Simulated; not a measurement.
# Minibands of GeI2/CdI2 superlattices, part 4 of 4

Wanted: band edges and complex bands along the stacking of GeI2/CdI2. The crystals are GeI2 1T layers and CdI2 1T layers, on a common net of side 4.28 Å (+0.7 % and +0.0 % against typed lattice constants near PBE's). Layer spacings come from each crystal relaxed along the normal on that net, and the joins take the mean spacing. The stacks are then relaxed. The first steps treat the bulk crystals alone.

PBE+D3(BJ) DFT, plane waves, PAW files (the session's first sound run).

So far. Step 9 (Relaxing the interfaces, stack GeI2 9 / CdI2 9, atomic …): The largest force component on a free atom ends at 0.0074 eV/Å. Step 10 (Band edges of the superlattice, atomic layers of each …): The searched edges give 1.91 eV, against 1.93 eV on the mesh.

## 11. Minibands and complex bands along the stacking, atomic layers of each crystal 9×9

This step: PBE DFT, plane waves, PAW files; complex bands by layer matching along the plane's normal.

The whole cell is now the period, so open channels are minibands and Im kz is the decay through the stack.

The input, input.yaml:

```yaml
crystal:
  lattice:
    - [4.28, 0.0, 0.0]
    - [-2.14, 3.7065887282, 0.0]
    - [0.0, 0.0, 40.5939389325]
  atoms:
    - { symbol: I, position: [0.3333333333, 0.6666666667, 0.0] }
    - { symbol: Ge, position: [0.0, 0.0, 0.0424929115] }
    - { symbol: I, position: [0.6666666667, 0.3333333333, 0.0849858231] }
    - { symbol: I, position: [0.3333333333, 0.6666666667, 0.1666078221] }
    - { symbol: Ge, position: [0.0, 0.0, 0.2091007337] }
    - { symbol: I, position: [0.6666666667, 0.3333333333, 0.2515936452] }
    - { symbol: I, position: [0.3333333333, 0.6666666667, 0.3332156442] }
    - { symbol: Ge, position: [0.0, 0.0, 0.3757085558] }
    - { symbol: I, position: [0.6666666667, 0.3333333333, 0.4182014673] }
    - { symbol: I, position: [0.3333333333, 0.6666666667, 0.5001522663] }
    - { symbol: Cd, position: [0.0, 0.0, 0.5423752224] }
    - { symbol: I, position: [0.6666666667, 0.3333333333, 0.5845981786] }
    - { symbol: I, position: [0.3333333333, 0.6666666667, 0.6668777775] }
    - { symbol: Cd, position: [0.0, 0.0, 0.7091007337] }
    - { symbol: I, position: [0.6666666667, 0.3333333333, 0.7513236898] }
    - { symbol: I, position: [0.3333333333, 0.6666666667, 0.8336032887] }
    - { symbol: Cd, position: [0.0, 0.0, 0.8758262449] }
    - { symbol: I, position: [0.6666666667, 0.3333333333, 0.918049201] }
kpoints:
  mp_grid: { grid: [8, 8, 2] }
scf:
  occupations: { method: fixed }
  max_iter: 120
hamiltonian:
  xc: pbe
output:
  eigenvalues: true
  transmission:
    leads: [[0, 0]]
    kpoints: [[0.0, 0.0], [0.0, 0.1667]]
    e_range: [-1.5, 3.41]
    de: 0.07
```

Run with:

```
$ dft run input.yaml --threads 4 --pin off --max-ram 10240MiB --backend cpu --events-out ev --progress --plain --runs-dir out
```

Numbers of over 12 decimals in the logs are rounded to 6 here.

Output:

```text
[...]
Crystal: 18 atoms, lattice volume = 643.990 Å³
Basis set: ecut = 420 eV, 12549 PW (Γ)
Bands: 184, of which v1, the nominal top of the filled ones, is band 153 counted from 1 (152 counted from 0)
Symmetry: 12 space group operations
[...]
k-points: 20 of 128
[...]
SCF iter   1: F=—  HF=-127811.388299 eV  |F-HF|=—  |Δ(HF+E_count)|=         —  Δρ=6.77e-4  dr2=1.63e-2  ethr=1.77e-3  ⟨swp⟩=5.0  Hψ=11211  notcnv=0  defer=561
[...]
SCF iter   8: F=-127811.389230 eV  HF=-127811.389230 eV  |F-HF|=6.59e-9  |Δ(HF+E_count)|=   2.54e-7  Δρ=2.26e-6  dr2=3.28e-8  ethr=3.27e-11  ⟨swp⟩=15.4  Hψ=20317  notcnv=0
SCF 1 converged in 8 iterations: F = -127811.389230 eV  dr2 = 3.28e-8
[...]
transmission: 50 of 100 steps passed
transmission: 100 of 100 steps passed
SCF converged after 8 iterations
Free energy (F): -127811.389230 eV
[...]
Internal energy: -127811.389230 eV  (E = F + TS)
E sigma→0 (E₀):  -127811.389230 eV
Fermi energy:    6.090465 eV
[...]
--- Band table (eV; the first three rows and the last of 20) ---
  k-point 0: bands = [... 149 lower, 5.6279, 5.6279, 5.8329, 6.0167, 8.0317, 8.0712, 8.2160, 8.3334, ... 27 higher]
  k-point 1: bands = [... 149 lower, 5.6279, 5.6361, 5.7857, 6.0253, 8.0158, 8.1059, 8.1870, 8.3446, ... 27 higher]
  k-point 2: bands = [... 149 lower, 5.6504, 5.9418, 6.0167, 6.0905, 8.3880, 8.4695, 8.6005, 8.7553, ... 27 higher]
  k-point 19: bands = [... 149 lower, 5.4194, 5.5719, 5.7681, 5.9386, 8.4338, 8.6469, 8.8797, 9.2861, ... 27 higher]
--- Transmission ---
  basis      : 139 plane waves across, 50 finite elements along
  points     : 2, as listed
[...]
crystal 0  : I12Cd3Ge3, at the sites [0, 0], period 40.5939 Å: whole cells are its period
[...]
channels       : 0.000000e0 a spin
[...]
slowest decay  : 0.2522 /Å at (0.0000, 0.0000)
```

Run time: 59 s. Hardware: 4 threads of Arm Neoverse V2, shared host; peak memory 3.3 GiB.

Numbers from this step:

```
decay constant at the filling level, zone centre          : 0.2522 Å⁻¹
decay constant at the filling level, slowest listed point : 0.2522 Å⁻¹
```

Lower lead, k parallel (0, 0); values up to 0.444 1/Å, a degenerate pair printed once or twice; energies at which all values exceed this have no row. The Im kz of the slowest decaying states by energy, zero at the highest filled level on the SCF mesh:

```
energy (eV)  decay 1 (Å⁻¹)  decay 2 (Å⁻¹)
      -1.50              -              -
      -1.36              -              -
      -1.15          0.212              -
      -1.01          0.147              -
      -0.80         0.0849              -
      -0.66          0.210              -
      -0.52          0.168              -
      -0.31         0.0135          0.384
      -0.17         0.0609              -
      -0.03         0.0815              -
       0.04          0.122              -
       0.18          0.167              -
       0.39          0.209              -
       0.53          0.227              -
       0.67          0.240              -
       0.88          0.251              -
       1.02          0.252              -
       1.23          0.246              -
       1.37          0.235              -
       1.51          0.217              -
       1.72          0.170              -
       1.86          0.106              -
       2.07         0.0334              -
       2.21         0.0523              -
       2.42          0.124              -
       2.56          0.129          0.368
       2.70          0.134          0.336
       2.91          0.167              -
       3.05          0.175              -
       3.26          0.237              -
       3.40          0.257              -
```

Lower lead, k parallel (0, 0.1667); values up to 0.444 1/Å, a degenerate pair printed once or twice; energies at which all values exceed this have no row. Im kz of the slowest decaying states against energy, zero at the highest filled level on the SCF mesh:

```
energy (eV)  decay 1 (Å⁻¹)  decay 2 (Å⁻¹)  decay 3 (Å⁻¹)
      -1.50          0.164          0.271              -
      -1.36          0.126          0.244              -
      -1.22         0.0655          0.123          0.146
      -1.08         0.0183         0.0528          0.205
      -0.94          0.239              -              -
      -0.87         0.0393          0.256              -
      -0.73        0.00844          0.120          0.278
      -0.59         0.0443          0.118          0.289
      -0.45         0.0796          0.137          0.287
      -0.31          0.139          0.268          0.287
      -0.17          0.121          0.232          0.352
      -0.03          0.131          0.277          0.396
       0.11          0.201          0.305          0.429
       0.25          0.255          0.317              -
       0.32          0.278          0.318              -
       0.46          0.301          0.332              -
       0.60          0.295          0.366              -
       0.74          0.296          0.386              -
       0.88          0.297          0.400              -
       1.02          0.297          0.410              -
       1.16          0.296          0.416              -
       1.30          0.294          0.420              -
       1.44          0.290          0.421              -
       1.58          0.283          0.419              -
       1.65          0.279          0.417              -
       1.79          0.268          0.412              -
       1.93          0.253          0.404              -
       2.07          0.230          0.393              -
       2.21          0.193          0.379              -
       2.35         0.0553          0.364              -
       2.49         0.0626          0.349              -
       2.63         0.0652          0.332          0.441
       2.77         0.0597          0.309          0.396
       2.84         0.0773          0.292          0.355
       2.98         0.0896          0.248          0.285
       3.12         0.0885          0.290          0.366
       3.26          0.119          0.319          0.416
       3.40          0.184          0.333          0.441
```

At the listed wavevectors the last open channel is at -0.52 eV and the next at +1.93 eV on the grid, wider than the gap, since narrow bands can fall between grid energies. At +0.95 eV, the grid energy nearest the filling level (the middle of the gap on the SCF mesh), the slowest state at the listed wavevectors decays with κ = 0.252 Å⁻¹, its amplitude falling by e over 4.0 Å.

## 12. Relaxation, stack GeI2 6 / CdI2 12, atomic layers of each crystal 6×12

This step: PBE+D3(BJ) DFT, plane waves, PAW files.

System of this step: GeI2 (6) / CdI2 (12). The cell holds 18 atoms: 12 I, 2 Ge and 4 Cd. Cell: a = 4.280 Å, b = 4.280 Å, c = 40.599 Å, α = 90.0°, β = 90.0°, γ = 120.0°. Regions: 0: GeI2, 6 atoms (4 I and 2 Ge); 1: CdI2, 12 atoms (8 I and 4 Cd). The structure's axis is c.

The stack is relaxed at a fixed cell, since the spacings at the joins were only estimated. The total length stays as laid.

The input, input.yaml:

```yaml
crystal:
  lattice:
    - [4.28, 0.0, 0.0]
    - [-2.14, 3.7065887282, 0.0]
    - [0.0, 0.0, 40.5987163964]
  atoms:
    - { symbol: I, position: [0.3333333333, 0.6666666667, 0.0] }
    - { symbol: Ge, position: [0.0, 0.0, 0.0424879112] }
    - { symbol: I, position: [0.6666666667, 0.3333333333, 0.0849758223] }
    - { symbol: I, position: [0.3333333333, 0.6666666667, 0.1665882165] }
    - { symbol: Ge, position: [0.0, 0.0, 0.2090761277] }
    - { symbol: I, position: [0.6666666667, 0.3333333333, 0.2515640388] }
    - { symbol: I, position: [0.3333333333, 0.6666666667, 0.3335051942] }
    - { symbol: Cd, position: [0.0, 0.0, 0.3757231818] }
    - { symbol: I, position: [0.6666666667, 0.3333333333, 0.4179411694] }
    - { symbol: I, position: [0.3333333333, 0.6666666667, 0.500211086] }
    - { symbol: Cd, position: [0.0, 0.0, 0.5424290735] }
    - { symbol: I, position: [0.6666666667, 0.3333333333, 0.5846470611] }
    - { symbol: I, position: [0.3333333333, 0.6666666667, 0.6669169777] }
    - { symbol: Cd, position: [0.0, 0.0, 0.7091349653] }
    - { symbol: I, position: [0.6666666667, 0.3333333333, 0.7513529529] }
    - { symbol: I, position: [0.3333333333, 0.6666666667, 0.8336228695] }
    - { symbol: Cd, position: [0.0, 0.0, 0.875840857] }
    - { symbol: I, position: [0.6666666667, 0.3333333333, 0.9180588446] }
kpoints:
  mp_grid: { grid: [8, 8, 2] }
scf:
  occupations: { method: fixed }
  max_iter: 120
hamiltonian:
  xc: pbe
  dispersion: d3bj
output:
  eigenvalues: false
  forces: true
relax:
  f_tol: 0.02
  max_steps: 40
```

Output:

```text
[...]
Crystal: 18 atoms, lattice volume = 644.066 Å³
Basis set: ecut = 420 eV, 12549 PW (Γ), exchange–correlation on 60×60×576 points (8 copies of the dense FFT grid, shifted against one another)
Bands: 188, of which v1, the nominal top of the filled ones, is band 156 counted from 1 (155 counted from 0)
Symmetry: 12 space group operations
[...]
k-points: 20 of 128
[...]
- { symbol: I, position: [0.333333, 0.666667, 0.500211] }
    - { symbol: Cd, position: [0.0, 0.0, 0.542429] }
    - { symbol: I, position: [0.666667, 0.333333, 0.584647] }
    - { symbol: I, position: [0.333333, 0.666667, 0.666917] }
    - { symbol: Cd, position: [0.0, 0.0, 0.709135] }
    - { symbol: I, position: [0.666667, 0.333333, 0.751353] }
    - { symbol: I, position: [0.333333, 0.666667, 0.833623] }
    - { symbol: Cd, position: [0.0, 0.0, 0.875841] }
    - { symbol: I, position: [0.666667, 0.333333, 0.918059] }
[...]
[key lines of the parts left out:]
SCF converged after 4 iterations
Free energy (F): -131777.346242 eV
Fermi energy:    6.240153 eV
```

It took 40 s on 4 threads; peak memory 3.3 GiB.

No atom moved by 0.005 Å in the relaxation.

The largest force component on a free atom ends at 0.0074 eV/Å.

## 13. Band edges of the superlattice, atomic layers of each crystal 6×12

This step: PBE DFT, plane waves, PAW files.

Another period, with its own band edges.

input.yaml, as its differences from that of step 12:

```diff
@@ -26,2 +26,3 @@
   mp_grid: { grid: [8, 8, 2] }
+  band_path: { path: [VBM, CBM], npoints: 24 }
 scf:
@@ -31,8 +32,6 @@
   xc: pbe
-  dispersion: d3bj
 output:
-  eigenvalues: false
-  forces: true
-relax:
-  f_tol: 0.02
-  max_steps: 40
+  eigenvalues: true
+  write_potential: true
+  write_density: true
+  volumetric_format: npy
```

Output:

```text
[...]
Crystal: 18 atoms, lattice volume = 644.066 Å³
Basis set: ecut = 420 eV, 12549 PW (Γ)
Bands: 188, of which v1, the nominal top of the filled ones, is band 156 counted from 1 (155 counted from 0)
Symmetry: 12 space group operations
[...]
k-points: 20 of 128
[...]
--- Band table (eV; the first three rows and the last of 20) ---
  k-point 0: bands = [... 152 lower, 5.7757, 5.8045, 5.8045, 6.1308, 8.1893, 8.3268, 8.4125, 8.7342, ... 28 higher]
  k-point 1: bands = [... 152 lower, 5.8044, 5.8044, 5.8652, 6.1204, 8.2064, 8.2825, 8.4482, 8.7223, ... 28 higher]
  k-point 2: bands = [... 152 lower, 5.7830, 5.8288, 6.1418, 6.2403, 8.5722, 8.7081, 8.8957, 8.9823, ... 28 higher]
  k-point 19: bands = [... 152 lower, 5.5637, 5.6134, 5.8012, 6.0603, 8.5730, 8.7263, 8.9167, 9.0905, ... 28 higher]
[key lines of the parts left out:]
SCF converged after 8 iterations
Free energy (F): -131771.581846 eV
Fermi energy:    6.240299 eV
```

It took 5.9 min on 4 threads; peak memory 3.5 GiB; 23 min of CPU time.

The searched edges give 1.94 eV, against 1.95 eV on the mesh.

## 14. Minibands and complex bands along the stacking, atomic layers of each crystal 6×12

This step: PBE DFT, plane waves, PAW files; complex bands by layer matching along the plane's normal.

The whole cell is now the period, so open channels are minibands and Im kz is the decay through the stack.

input.yaml, as its differences from that of step 13:

```diff
@@ -26,3 +26,2 @@
   mp_grid: { grid: [8, 8, 2] }
-  band_path: { path: [VBM, CBM], npoints: 24 }
 scf:
@@ -34,4 +33,6 @@
   eigenvalues: true
-  write_potential: true
-  write_density: true
-  volumetric_format: npy
+  transmission:
+    leads: [[0, 0]]
+    kpoints: [[0.0, 0.0], [-0.1406, -0.0365]]
+    e_range: [-1.5, 3.44]
+    de: 0.07
```

Output:

```text
[...]
Crystal: 18 atoms, lattice volume = 644.066 Å³
Basis set: ecut = 420 eV, 12549 PW (Γ)
Bands: 188, of which v1, the nominal top of the filled ones, is band 156 counted from 1 (155 counted from 0)
Symmetry: 12 space group operations
[...]
k-points: 20 of 128
[...]
k-point 2: bands = [... 152 lower, 5.7830, 5.8288, 6.1418, 6.2403, 8.5722, 8.7081, 8.8957, 8.9823, ... 28 higher]
  k-point 19: bands = [... 152 lower, 5.5637, 5.6134, 5.8012, 6.0603, 8.5730, 8.7263, 8.9167, 9.0905, ... 28 higher]
--- Transmission ---
  basis      : 139 plane waves across, 50 finite elements along
  points     : 2, as listed
[...]
channels       : 0.000000e0 a spin
[...]
slowest decay  : 0.2273 /Å at (0.0000, 0.0000)
[key lines of the parts left out:]
SCF converged after 8 iterations
Free energy (F): -131771.581846 eV
Fermi energy:    6.240299 eV
```

It took 66 s on 4 threads; peak memory 3.3 GiB; 4.3 min of CPU time.

At the listed wavevectors the last open channel is at -0.38 eV and the next at +2.07 eV on the grid, wider than the gap, since narrow bands can fall between grid energies. At +0.95 eV, the grid energy nearest the filling level (the middle of the gap on the SCF mesh), the slowest state at the listed wavevectors decays with κ = 0.227 Å⁻¹, its amplitude falling by e over 4.4 Å.

## 15. The same cell, other settings

This step: PBE DFT, plane waves, PAW files; complex bands by layer matching along the plane's normal; changed: output.transmission.de = 0.5, output.transmission.e_range = [-2, 2].

This run repeats an earlier one, its twin (the minibands run), with two settings changed (output.transmission.e_range, output.transmission.de; files written aside). The setting was drawn as a possible misstep, on purpose.

input.yaml, as its differences from that of step 14:

```diff
@@ -36,3 +36,3 @@
     kpoints: [[0.0, 0.0], [-0.1406, -0.0365]]
-    e_range: [-1.5, 3.44]
-    de: 0.07
+    e_range: [-2, 2]
+    de: 0.5
```

Output:

```text
[...]
Crystal: 18 atoms, lattice volume = 644.066 Å³
Basis set: ecut = 420 eV, 12549 PW (Γ)
Bands: 188, of which v1, the nominal top of the filled ones, is band 156 counted from 1 (155 counted from 0)
Symmetry: 12 space group operations
[...]
k-points: 20 of 128
[...]
SCF iter   1: F=—  HF=-131771.580980 eV  |F-HF|=—  |Δ(HF+E_count)|=         —  Δρ=6.54e-4  dr2=1.56e-2  ethr=1.77e-3  ⟨swp⟩=5.0  Hψ=11499  notcnv=0  defer=587
[...]
SCF iter   8: F=-131771.581846 eV  HF=-131771.581846 eV  |F-HF|=4.16e-9  |Δ(HF+E_count)|=   3.13e-7  Δρ=2.48e-6  dr2=5.59e-8  ethr=3.21e-11  ⟨swp⟩=15.2  Hψ=21212  notcnv=0
SCF 1 converged in 8 iterations: F = -131771.581846 eV  dr2 = 5.59e-8
[...]
transmission: 50 of 100 steps passed
transmission: 100 of 100 steps passed
SCF converged after 8 iterations
Free energy (F): -131771.581846 eV
[...]
Internal energy: -131771.581846 eV  (E = F + TS)
E sigma→0 (E₀):  -131771.581846 eV
Fermi energy:    6.240299 eV
[...]
--- Band table (eV; the first three rows and the last of 20) ---
  k-point 0: bands = [... 152 lower, 5.7757, 5.8045, 5.8045, 6.1308, 8.1893, 8.3268, 8.4125, 8.7342, ... 28 higher]
  k-point 1: bands = [... 152 lower, 5.8044, 5.8044, 5.8652, 6.1204, 8.2064, 8.2825, 8.4482, 8.7223, ... 28 higher]
  k-point 2: bands = [... 152 lower, 5.7830, 5.8288, 6.1418, 6.2403, 8.5722, 8.7081, 8.8957, 8.9823, ... 28 higher]
  k-point 19: bands = [... 152 lower, 5.5637, 5.6134, 5.8012, 6.0603, 8.5730, 8.7263, 8.9167, 9.0905, ... 28 higher]
--- Transmission ---
  basis      : 139 plane waves across, 50 finite elements along
  points     : 2, as listed
[...]
channels       : 0.000000e0 a spin
[...]
slowest decay  : 0.2274 /Å at (0.0000, 0.0000)
```

Wall time 51 s (4 threads); peak memory 3.3 GiB; 3.3 min of CPU time.

This number moved little. The least decay constant is 0.227 Å⁻¹ against 0.227 Å⁻¹ in the twin: no change within 1 %, at 0.76 times the CPU time.

The two runs compared:

```
                                                       quantity  this run  sound run  difference
         decay constant at the filling level, zone centre (Å⁻¹)   0.22737    0.22734      3.0e-5
decay constant at the filling level, slowest listed point (Å⁻¹)    0.2274     0.2273      1.0e-4
```

## 16. What came out

| Item | Value |
| --- | --- |
| gap, 3+3 layers | 1.93 eV |
| gap, 9+9 layers | 1.91 eV |
| gap, 6+12 layers | 1.94 eV |
| least decay at +0.95 eV, listed points, 3+3 layers | 0.247 Å⁻¹ |
| least decay at +0.95 eV, listed points, 9+9 layers | 0.252 Å⁻¹ |
| least decay at +0.95 eV, listed points, 6+12 layers | 0.227 Å⁻¹ |

In words: The gap is smallest for 9+9 layers and largest for 6+12, a spread of 0.026 eV (1.91 to 1.94 eV). Both layers differ between these two. A semilocal functional narrows gaps.

[Logs are printed without paths, hosts, clocks, repeated set-up lines and the standing remarks that a program may print on its own settings, such as how far it seeks lower states.]

[Hosts, paths, dates, database ids (printed as entryN), source tags and the programs' standing remarks are cut or masked in the printed files.]
